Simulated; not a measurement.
```xyz
6
Lattice="3.152 0.000 0.000 -1.576 2.730 0.000 0.000 0.000 27.195" Properties=species:S:1:pos:R:3 subject="2H-MoS2 bilayer (2H stacking) in a perpendicular field" method="plane-wave DFT, PBE-D3(BJ), built-in PAW (set soft_1); PAW set soft_1 (and 5 further levels or steps)" program="unnamed code" settings_of_one_run="cutoff 420 eV, 18×18×1 k-mesh, smearing width 0.02585 eV, 2 layers, stack 2H-MoS2 bilayer (2H stacking), PAW set soft 1" cost="13 runs, 6.3 min in all on 4 threads of Arm Neoverse V1, shared host (the runs of this entry)" notes="The program’s warnings: xc potential rough in thin density. Semilocal functionals give gaps that are too small, and excitons are not included. The field series itself is without spin-orbit coupling." gap_without_field="1.21 eV" ionisation_energy_upper_face="5.42 eV" electron_affinity_upper_face="4.21 eV" equivalent_conductor_thickness_atoms_held="10.3 Å" equivalent_conductor_thickness_atoms_relaxed="10.3 Å" largest_split_over_2k_that_stays_linear_in_k_at_0p3_v_a="1.48 eV Å"
S     0.000    1.820    9.000
Mo    0.000    0.000   10.568
S     0.000    1.820   12.134
S     0.000    0.000   15.061
Mo    0.000    1.820   16.627
S     0.000    0.000   18.195
```

[Logs are printed without paths, hosts, clocks, repeated set-up lines and the standing remarks that a program may print on its own settings, such as how far it seeks lower states.]

[Hosts, paths, dates, database ids (printed as entryN), source tags and the programs' standing remarks are cut or masked in the printed files.]

[Maps of the electrostatic potential energy from the program leave out the sawtooth potential of an applied field or a dipole correction, so their vacuum need not be flat; planar profiles and work functions include it.]
